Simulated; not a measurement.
# How the conductance of Ti/MgO/Al changes with thickness, part 2 of 6

How fast does the current through Ti/MgO/Al fall with each added layer? The lower electrode is Ti hcp(0001), the upper one Al fcc(111); the barrier is MgO rock salt(111) (O and Mg faces). In the first transport cell, after relaxation, the nearest pair of electrode and barrier is Ti–O at 1.83 Å, along the normal, at the lower face and Al–Mg at 2.95 Å, at a slant, at the upper one. All share a net of side 2.93 Å, which strains the lower electrode by +0.0 %, the upper one by +2.6 % and the barrier by -2.5 %, against typed lattice constants near PBE's. The first steps treat the bulk electrodes alone.

PBE DFT, plane waves, PAW files (the session's first sound run).

So far: The structure; The strained electrode, 2 atoms, electrode Ti hcp(0001).

## Step 3: The strained electrode, 3 atoms, electrode Al fcc(111)

System of this step: Al. The structure is trigonal, space group R-3m (No. 166). Conventional cell: a = 2.930 Å, b = 2.930 Å, c = 6.872 Å, α = 90.00°, β = 90.00°, γ = 120.00°. Al has 12 Al at 2.85 to 2.93 Å nearest.

The electrode is held to the junction's net and relaxed along the normal; its spacing is used for the ideal lead layers.

input.yaml reads:

```yaml
crystal:
  lattice:
    - [2.93, 0.0, 0.0]
    - [-1.465, 2.5374544331, 0.0]
    - [0.0, 0.0, 6.8718214839]
  atoms:
    - { symbol: Al, position: [0.0, 0.0, 0.0] }
    - { symbol: Al, position: [0.3333333333, 0.6666666667, 0.3333333333] }
    - { symbol: Al, position: [0.6666666667, 0.3333333333, 0.6666666667] }
kpoints:
  mp_grid: { grid: [18, 18, 5] }
scf:
  occupations: { method: fermi_dirac, width: 0.1 }
  max_iter: 150
hamiltonian:
  xc: pbe
relax:
  f_tol: 0.01
  max_steps: 40
  cell: { fix: [a, b, angles] }
```

On the command line:

```bash
$ dft run input.yaml --threads 4 --pin off --max-ram 12288MiB --backend cpu --events-out ev --progress --plain --runs-dir out
```

Numbers of over 12 decimals in the logs are rounded to 6 here.

Output:

```text
[...]
Crystal: 3 atoms, lattice volume = 51.090 Å³
Basis set: ecut = 420 eV, 995 PW (Γ), exchange–correlation on 40×40×96 points (8 copies of the dense FFT grid, shifted against one another)
Bands: 9, of which v1, the nominal top of the filled ones, is band 5 counted from 1 (4 counted from 0)
Symmetry: 36 space group operations
[...]
k-points: 165 of 1620
[...]
SCF iter   1: F=—  HF=-1612.506212 eV  |F-HF|=—  |Δ(HF+E_count)|=         —  Δρ=7.13e-4  dr2=2.27e-4  ethr=1.77e-3  ⟨swp⟩=5.7  Hψ=26166  notcnv=0  defer=34
automatic band count: the SCF goes on with 13 bands, as 9 were too few: the levels above may hold too much charge
[...]
SCF iter   2: F=—  HF=-1612.506246 eV  |F-HF|=—  |Δ(HF+E_count)|=   3.41e-5  Δρ=4.28e-4  dr2=8.60e-5  ethr=2.53e-6  ⟨swp⟩=1.7  Hψ=3729  notcnv=0  defer=39
[...]
SCF iter   6: F=-1612.506330 eV  HF=-1612.506330 eV  |F-HF|=6.82e-13  |Δ(HF+E_count)|=  4.30e-11  Δρ=2.36e-8  dr2=1.66e-13  ethr=2.04e-12  ⟨swp⟩=1.0  Hψ=5278  notcnv=0
SCF 1 converged in 6 iterations: F = -1612.506330 eV  dr2 = 1.66e-13
[...]
relax step   1: F+E_penalty+E_count = -1612.50633045 eV  Δ(F+E_penalty+E_count) = +0.000e0 eV  max|allowed force component| = 2.657e-27 eV/Å  Δτ_max = 0.0000 Å  P = -2.170 GPa  Ω = 51.090 Å³  fix = [a, b, alpha, beta, gamma]  reactions: a -3.047, b -3.047 GPa  (6 SCF iters, dr2 threshold 1.00e-7 eV, accepted)
Crystal: 3 atoms, lattice volume = 50.939 Å³
Bands: 13, of which v1, the nominal top of the filled ones, is band 5 counted from 1 (4 counted from 0)
[...]
SCF iter   3: F=-1612.506601 eV  HF=-1612.506601 eV  |F-HF|=3.29e-9  |Δ(HF+E_count)|=   1.59e-6  Δρ=2.64e-6  dr2=2.87e-9  ethr=3.33e-9  ⟨swp⟩=3.0  Hψ=6298  notcnv=0
SCF 2 converged in 3 iterations: F = -1612.506601 eV  dr2 = 2.87e-9
relax step   2: F+E_penalty+E_count = -1612.50660050 eV  Δ(F+E_penalty+E_count) = -2.701e-4 eV  max|allowed force component| = 1.928e-27 eV/Å  Δτ_max = 0.0000 Å  P = -1.942 GPa  Ω = 50.939 Å³  energy of the carried Pulay correction = +6.473e-5 eV  fix = [a, b, alpha, beta, gamma]  reactions: a -2.904, b -2.904 GPa  (3 SCF iters, dr2 threshold 3.00e-7 eV, accepted)
[...]
SCF iter   4: F=-1612.506537 eV  HF=-1612.506537 eV  |F-HF|=5.00e-12  |Δ(HF+E_count)|=  2.84e-11  Δρ=2.26e-7  dr2=1.62e-11  ethr=1.00e-12  ⟨swp⟩=4.0  Hψ=5150  notcnv=0
SCF 3 converged in 4 iterations: F = -1612.506537 eV  dr2 = 1.62e-11
relax step   3: F+E_penalty+E_count = -1612.50653663 eV  Δ(F+E_penalty+E_count) = +6.387e-5 eV  max|allowed force component| = 1.444e-27 eV/Å  Δτ_max = 0.0000 Å  P = -1.944 GPa  Ω = 50.939 Å³  fix = [a, b, alpha, beta, gamma]  reactions: a -2.905, b -2.905 GPa  stress off target by 2.12e-2 GPa on what of the cell is left free  SCF on the basis re-selected at this cell (its energy is not comparable with the rows above)  (4 SCF iters)
basis re-selected at this cell: Δ(F+E_penalty+E_count) = +6.387e-5 eV, ΔP = -0.002 GPa vs the last step (what re-selecting the basis moved, of the pressure what is left beyond the Pulay correction that the steps carried, after the strain that the cell walked since its last selection, with what the two solves' SCF thresholds leave and, on support functions, any second-order correction that the steps lacked; it is no m [...]
SCF converged after 4 iterations
Free energy (F): -1612.506537 eV
[...]
Internal energy: -1612.467374 eV  (E = F + TS)
E sigma→0 (E₀):  -1612.486955 eV
Entropy (-TS):   -0.039163 eV (-13.054 meV/atom)
Fermi energy:    7.637292 eV
[...]
--- Stress (GPa, compression-positive) ---
       -2.904739       0.000000       0.000000
       -0.000000      -2.904739       0.000000
        0.000000       0.000000      -0.021179
  P = ⅓ Tr σ = -1.9436 GPa (-19.436 kbar)
--- Relaxed structure (2 steps of the walk, 2 accepted, 1 SCFs on fresh bases) ---
[...]
cell:  # Å, volume = 50.9391 Å³
    - [2.930000, 0, 0]
    - [-1.465000, 2.537454, 0]
    - [0, 0, 6.851496]
  atoms:
    - { symbol: Al, position: [0, 0, 0] }
    - { symbol: Al, position: [0.333333, 0.666667, 0.333333] }
    - { symbol: Al, position: [0.666667, 0.333333, 0.666667] }
```

It took 2.2 s on 4 threads of Intel Xeon Platinum 8488C (Sapphire Rapids), shared host; peak memory 0.46 GiB; 8 s of CPU time.

Step by step:

| step | energy less that of the first step (eV) | largest force component (eV/Å) | pressure (GPa) | volume (Å³) |
| --- | --- | --- | --- | --- |
| 1 | 0.0000 | 0.0000 | -2.17 | 51.09 |
| 2 | -0.0003 | 0.0000 | -1.94 | 50.94 |
| 3* | -0.0002 | 0.0000 | -1.94 | 50.94 |

Relaxation steps marked * repeat the geometry before them on a plane-wave basis chosen anew for their cell, so energy and pressure can jump there.

Forces are held to the 36 operations that the run works with; a distortion that breaks them can't arise in this run.

| conventional cell, symmetrised | before | after | change |
| --- | --- | --- | --- |
| a (Å) | 2.930 | 2.930 | +0.0 % |
| b (Å) | 2.930 | 2.930 | +0.0 % |
| c (Å) | 6.872 | 6.851 | -0.3 % |
| volume (Å³/atom) | 17.03 | 16.98 | -0.3 % |

The relaxed structure:

```xyz
3
Lattice="2.9300 0.0000 0.0000 -1.4650 2.5375 0.0000 0.0000 0.0000 6.8515" Properties=species:S:1:pos:R:3 pbc="T T T"
Al    0.0000    0.0000    0.0000
Al    0.0000    1.6916    2.2838
Al    1.4650    0.8458    4.5677
```

Numbers from this step:

| Quantity | Value |
| --- | --- |
| free energy | -1612.5065 eV |
| Fermi energy | 7.637 eV |
| pressure | -1.944 GPa |

## Step 4: Relaxing the interfaces

System of this step: Ti/MgO/Al. The cell holds 14 atoms: 4 Ti, 3 O, 3 Mg and 4 Al. Its edges and angles: a = 2.930 Å, b = 2.930 Å, c = 40.464 Å, α = 90.0°, β = 90.0°, γ = 120.0°. Vacuum lies along c.

The starting distances are typed guesses, too rough for a quantity that is exponential in distance. A short slab in vacuum serves: only the barrier and the layers next to it are taken over, and later cells can add or drop layers in the barrier's middle. The dipole correction removes the field that unlike faces would set up across the vacuum.

input.yaml reads:

```yaml
crystal:
  lattice:
    - [2.93, 0.0, 0.0]
    - [-1.465, 2.5374544331, 0.0]
    - [0.0, 0.0, 40.4643608522]
  atoms:
    - { symbol: Ti, position: [0.33333333, 0.66666667, 0.1977048403] }
    - { symbol: Ti, position: [0.0, 0.0, 0.2551628095] }
    - { symbol: Ti, position: [0.33333333, 0.66666667, 0.3126207787] }
    - { symbol: Ti, position: [0.0, 0.0, 0.3700787479] }
    - { symbol: O, position: [0.0, 0.0, 0.4271660206] }
    - { symbol: Mg, position: [0.33333333, 0.66666667, 0.4580168873] }
    - { symbol: O, position: [0.66666667, 0.33333333, 0.488867754] }
    - { symbol: Mg, position: [0.0, 0.0, 0.5197186207] }
    - { symbol: O, position: [0.33333333, 0.66666667, 0.5505694875] }
    - { symbol: Mg, position: [0.66666667, 0.33333333, 0.5814203542] }
    - { symbol: Al, position: [0.0, 0.0, 0.6324711136] }
    - { symbol: Al, position: [0.33333333, 0.66666667, 0.689079129] }
    - { symbol: Al, position: [0.66666667, 0.33333333, 0.7456871443] }
    - { symbol: Al, position: [0.0, 0.0, 0.8022951597] }
kpoints:
  mp_grid: { grid: [12, 12, 1] }
scf:
  occupations: { method: fermi_dirac, width: 0.1 }
  max_iter: 150
hamiltonian:
  xc: pbe
efield:
  axis: 3
  dipole_correction: true
relax:
  f_tol: 0.04
  max_steps: 60
output:
  forces: true
```

Output:

```text
[...]
Crystal: 14 atoms, lattice volume = 300.842 Å³
Basis set: ecut = 420 eV, 5787 PW (Γ), exchange–correlation on 40×40×576 points (8 copies of the dense FFT grid, shifted against one another)
Bands: 68, of which v1, the nominal top of the filled ones, is band 54 counted from 1 (53 counted from 0)
Symmetry: 6 space group operations
[...]
k-points: 19 of 144 (time reversal used)
[...]
SCF iter   1: F=—  HF=-19626.964962 eV  |F-HF|=—  |Δ(HF+E_count)|=         —  Δρ=1.19e-2  dr2=6.01e1  ethr=1.77e-3  p=-0.014 e·Å  D=-8.21e-3 V/Å  ΔV_dip=0.33 eV  dr2_dipole=7.59e1  V_vac-E_F(+/−)=4.36/4.04 eV  ⟨swp⟩=8.1  Hψ=5663  notcnv=0
efield: sawtooth ramp at fractional position 0.9500 (placed from the atoms, in the widest stretch of the axis that holds none; the zero of the levels goes with the place), width 0.1000; the density the first Hamiltonian is built on has a dipole p = -0.014 e·Å; the dipole correction subtracts the counter field D = -8.21e-3 V/Å, which shifts the + side's vacuum level by +0.33 eV against the − side's; the planar-averaged density in the ramp window peaks in size at 2.0e-4 e/Å³
[...]
SCF iter   2: F=—  HF=-19626.766805 eV  |F-HF|=—  |Δ(HF+E_count)|=   1.98e-1  Δρ=2.26e-3  dr2=3.95e-1  ethr=1.77e-3  p=0.009 e·Å  D=5.68e-3 V/Å  ΔV_dip=-0.23 eV  dr2_dipole=5.61e-1  V_vac-E_F(+/−)=4.16/4.39 eV  ⟨swp⟩=1.3  Hψ=1515  notcnv=0
[...]
SCF iter   6: F=-19626.764459 eV  HF=-19626.764476 eV  |F-HF|=1.71e-5  |Δ(HF+E_count)|=   2.08e-6  Δρ=3.84e-5  dr2=1.36e-5  ethr=3.70e-8  p=0.012 e·Å  D=7.29e-3 V/Å  ΔV_dip=-0.30 eV  dr2_dipole=9.04e-6  V_vac-E_F(+/−)=4.13/4.43 eV  ⟨swp⟩=4.1  Hψ=5168  notcnv=0
WARN: efield: at this solve's end the planar-averaged density reaches 1.63e-5 e/Å³ inside the ramp window [0.9253, 0.0747] (bound 1e-5 e/Å³); the window's nearer edge stands 4.98 Å from this solve's nearest atom along the axis. Its work functions, free energy, forces, stress, dipole, levels and responses can be off, and this figure does not tell by how much. A short vacuum, a low `basis.ecutwfc` or `basis.ecutrho_ratio` and negative occupations (`scf.occupations.method`) can put density there. See the manual's quickstart, § The vacuum guard
SCF 1 converged in 6 iterations: F = -19626.764459 eV  dr2 = 1.36e-5
[...]
relax step   1: F+E_penalty+E_count = -19626.76445893 eV  Δ(F+E_penalty+E_count) = +0.000e0 eV  max|allowed force component| = 3.703e0 eV/Å  Δτ_max = 0.0000 Å  (6 SCF iters, dr2 threshold 4.00e-5 eV, accepted)
[...]
SCF iter   1: F=—  HF=-19628.204684 eV  |F-HF|=—  |Δ(HF+E_count)|=         —  Δρ=1.40e-2  dr2=5.34e0  ethr=3.10e-3  p=0.012 e·Å  D=7.29e-3 V/Å  ΔV_dip=-0.30 eV  dr2_dipole=1.43e-1  V_vac-E_F(+/−)=4.07/4.36 eV  ⟨swp⟩=5.0  Hψ=3270  notcnv=0
efield: sawtooth ramp at fractional position 0.9500 (handed on by an earlier solve), width 0.1000; the density the first Hamiltonian is built on has a dipole p = 0.012 e·Å; the dipole correction subtracts the counter field D = 7.29e-3 V/Å, which shifts the + side's vacuum level by -0.30 eV against the − side's; the planar-averaged density in the ramp window peaks in size at 1.5e-5 e/Å³
[...]
SCF iter   2: F=—  HF=-19628.102281 eV  |F-HF|=—  |Δ(HF+E_count)|=   1.02e-1  Δρ=8.02e-3  dr2=1.02e0  ethr=3.10e-3  p=0.010 e·Å  D=6.26e-3 V/Å  ΔV_dip=-0.25 eV  dr2_dipole=7.88e-3  V_vac-E_F(+/−)=4.15/4.41 eV  ⟨swp⟩=2.2  Hψ=2123  notcnv=0
[...]
SCF iter   7: F=-19627.992863 eV  HF=-19627.992866 eV  |F-HF|=3.15e-6  |Δ(HF+E_count)|=   1.26e-5  Δρ=3.52e-5  dr2=7.22e-6  ethr=9.26e-8  p=0.012 e·Å  D=7.00e-3 V/Å  ΔV_dip=-0.28 eV  dr2_dipole=4.67e-8  V_vac-E_F(+/−)=4.13/4.41 eV  ⟨swp⟩=3.0  Hψ=4977  notcnv=0
[...]
SCF 2 converged in 7 iterations: F = -19627.992863 eV  dr2 = 7.22e-6
relax step   2: F+E_penalty+E_count = -19627.99286261 eV  Δ(F+E_penalty+E_count) = -1.228e0 eV  max|allowed force component| = 2.783e0 eV/Å  Δτ_max = 0.1977 Å  (7 SCF iters, dr2 threshold 1.00e-4 eV, accepted)
[...]
SCF iter   7: F=-19628.298963 eV  HF=-19628.298966 eV  |F-HF|=2.59e-6  |Δ(HF+E_count)|=   1.50e-5  Δρ=4.36e-5  dr2=6.66e-6  ethr=7.33e-8  p=0.012 e·Å  D=7.10e-3 V/Å  ΔV_dip=-0.29 eV  dr2_dipole=4.10e-7  V_vac-E_F(+/−)=4.13/4.41 eV  ⟨swp⟩=5.2  Hψ=4042  notcnv=0
[...]
SCF 3 converged in 7 iterations: F = -19628.298963 eV  dr2 = 6.66e-6
relax step   3: F+E_penalty+E_count = -19628.29896293 eV  Δ(F+E_penalty+E_count) = -3.061e-1 eV  max|allowed force component| = 3.037e0 eV/Å  Δτ_max = 0.1959 Å  (7 SCF iters, dr2 threshold 1.00e-4 eV, accepted)
[...]
relax step   4: F+E_penalty+E_count = -19628.57770606 eV  Δ(F+E_penalty+E_count) = -2.787e-1 eV  max|allowed force component| = 4.268e-1 eV/Å  Δτ_max = 0.1950 Å  (7 SCF iters, dr2 threshold 1.00e-4 eV, accepted)
[...]
relax step   5: F+E_penalty+E_count = -19628.60610174 eV  Δ(F+E_penalty+E_count) = -2.840e-2 eV  max|allowed force component| = 1.161e-1 eV/Å  Δτ_max = 0.1908 Å  (8 SCF iters, dr2 threshold 1.14e-5 eV, accepted)
[...]
relax step   6: F+E_penalty+E_count = -19628.61055762 eV  Δ(F+E_penalty+E_count) = -4.456e-3 eV  max|allowed force component| = 6.300e-2 eV/Å  Δτ_max = 0.0386 Å  (9 SCF iters, accepted)
[...]
relax step   7: F+E_penalty+E_count = -19628.61111878 eV  Δ(F+E_penalty+E_count) = -5.612e-4 eV  max|allowed force component| = 4.220e-2 eV/Å  Δτ_max = 0.0079 Å  (7 SCF iters, accepted)
SCF iter   1: F=—  HF=-19628.611018 eV  |F-HF|=—  |Δ(HF+E_count)|=         —  Δρ=1.85e-4  dr2=9.55e-4  ethr=2.10e-5  p=0.010 e·Å  D=6.16e-3 V/Å  ΔV_dip=-0.25 eV  dr2_dipole=8.48e-5  V_vac-E_F(+/−)=4.15/4.40 eV  ⟨swp⟩=1.0  Hψ=1653  notcnv=0
[...]
SCF iter   6: F=-19628.611176 eV  HF=-19628.611176 eV  |F-HF|=1.48e-8  |Δ(HF+E_count)|=   3.84e-8  Δρ=2.81e-6  dr2=2.10e-8  ethr=9.26e-11  p=0.010 e·Å  D=6.16e-3 V/Å  ΔV_dip=-0.25 eV  dr2_dipole=5.17e-9  V_vac-E_F(+/−)=4.15/4.40 eV  ⟨swp⟩=5.1  Hψ=4271  notcnv=0
[...]
SCF 8 converged in 6 iterations: F = -19628.611176 eV  dr2 = 2.10e-8
relax step   8: F+E_penalty+E_count = -19628.61117630 eV  Δ(F+E_penalty+E_count) = -5.752e-5 eV  max|allowed force component| = 1.300e-2 eV/Å  Δτ_max = 0.0020 Å  (6 SCF iters, accepted)
SCF converged after 6 iterations
Free energy (F): -19628.611176 eV
[...]
Internal energy: -19628.343104 eV  (E = F + TS)
E sigma→0 (E₀):  -19628.477140 eV
Entropy (-TS):   -0.268073 eV (-19.148 meV/atom)
Fermi energy:    5.494413 eV
Dipole field:    D = 0.006235 V/Å  (p = 0.010365 e·Å, saw-weighted, corrected)
Work function:   Φ+ = 4.1471 eV   Φ− = 4.3994 eV
Levels:          The Fermi level and band energies are counted from a zero that moves with the ramp; work functions are not
Vacuum region:   at the solve's end the planar-averaged density reaches 1.20e-5 e/Å³ inside the ramp window [0.9290, 0.0784] (bound 1e-5 e/Å³), and -4.26e-6 e/Å³ on another of its planes; by the running means of the window's planes the mean density over a ramp is at most 1.10e-5 e/Å³, which is held to the bound (the quickstart, § The vacuum guard, A window that rings)
[...]
--- Forces (eV/Å), atoms counted from 1 ---
  atom   1  Ti     0.00000000     0.00000000    -0.00053575
  atom   2  Ti     0.00000000     0.00000000    -0.00060847
  atom   3  Ti     0.00000000     0.00000000     0.00267097
  atom   4  Ti     0.00000000     0.00000000     0.00635461
  atom   5  O     -0.00000000     0.00000000    -0.01299982
  atom   6  Mg     0.00000000     0.00000000     0.01180454
  atom   7  O      0.00000000     0.00000000    -0.00040274
  atom   8  Mg     0.00000000     0.00000000    -0.00828437
  atom   9  O      0.00000000     0.00000000     0.00964374
  atom  10  Mg     0.00000000     0.00000000    -0.00979446
  atom  11  Al     0.00000000    -0.00000000     0.00121155
  atom  12  Al     0.00000000     0.00000000     0.00098169
  atom  13  Al     0.00000000     0.00000000     0.00024566
  atom  14  Al     0.00000000     0.00000000    -0.00028213
  max |Σ_I F_I| component: 5.02e-6 eV/Å
--- Relaxed structure (8 steps of the walk, 8 accepted, 0 SCFs on fresh bases) ---
  F+E_penalty+E_count = -19628.61117630 eV   max|allowed force component| = 1.300e-2 eV/Å
  atoms:
    - { symbol: Ti, position: [0.333333, 0.666667, 0.207643] }
    - { symbol: Ti, position: [1.5860329011842973e-17, -2.095829224085626e-17, 0.261569] }
    - { symbol: Ti, position: [0.333333, 0.666667, 0.320623] }
    - { symbol: Ti, position: [1.5860329011842973e-17, -2.095829224085626e-17, 0.378538] }
    - { symbol: O, position: [1.5860329011842973e-17, -2.095829224085626e-17, 0.423879] }
    - { symbol: Mg, position: [0.333333, 0.666667, 0.451112] }
    - { symbol: O, position: [0.666667, 0.333333, 0.483134] }
    - { symbol: Mg, position: [1.5860329011843176e-17, -2.095829224085605e-17, 0.512464] }
    - { symbol: O, position: [0.333333, 0.666667, 0.544329] }
    - { symbol: Mg, position: [0.666667, 0.333333, 0.574285] }
    - { symbol: Al, position: [1.5860329011842973e-17, -2.095829224085626e-17, 0.634066] }
    - { symbol: Al, position: [0.333333, 0.666667, 0.689999] }
    - { symbol: Al, position: [0.666667, 0.333333, 0.746014] }
    - { symbol: Al, position: [1.5860329011842973e-17, -2.095829224085626e-17, 0.803203] }
```

Elapsed: 39 s, on 4 threads; peak memory 1 GiB.

This run has no spin polarisation, although Ti can carry a moment.

The steps of the relaxation:

| step | energy less that of the first step (eV) | largest force component (eV/Å) |
| --- | --- | --- |
| 1 | 0.0000 | 3.7028 |
| 2 | -1.2284 | 2.7825 |
| 3 | -1.5345 | 3.0375 |
| 4 | -1.8132 | 0.4268 |
| 5 | -1.8416 | 0.1161 |
| 6 | -1.8461 | 0.0630 |
| 7 | -1.8467 | 0.0422 |
| 8 | -1.8467 | 0.0130 |

Forces are held to the 6 operations that the run works with; a distortion that breaks them can't arise in this run.

The atoms that moved most (Å):

| atom | dx | dy | dz | length |
| --- | --- | --- | --- | --- |
| Ti1 | 0.000 | 0.000 | 0.402 | 0.402 |
| Ti4 | 0.000 | 0.000 | 0.342 | 0.342 |
| Ti3 | 0.000 | 0.000 | 0.324 | 0.324 |
| Mg8 | 0.000 | 0.000 | -0.294 | 0.294 |
| Mg10 | 0.000 | 0.000 | -0.289 | 0.289 |
| Mg6 | 0.000 | 0.000 | -0.279 | 0.279 |
| Ti2 | 0.000 | 0.000 | 0.259 | 0.259 |
| O9 | 0.000 | 0.000 | -0.253 | 0.253 |

Numbers from this step:

| Item | Value |
| --- | --- |
| free energy | -19628.6112 eV |
| Fermi energy | 5.494 eV |

The largest force component on a free atom ends at 0.013 eV/Å. At one or more of this run's solves the program warned of density in the dipole ramp over its bound, where dipole, forces and levels can be off.

(Part 2 of 6 ends here.)

[Logs are printed without paths, hosts, clocks, repeated set-up lines and the standing remarks that a program may print on its own settings, such as how far it seeks lower states.]

[Hosts, paths, dates, database ids (printed as entryN), source tags and the programs' standing remarks are cut or masked in the printed files.]
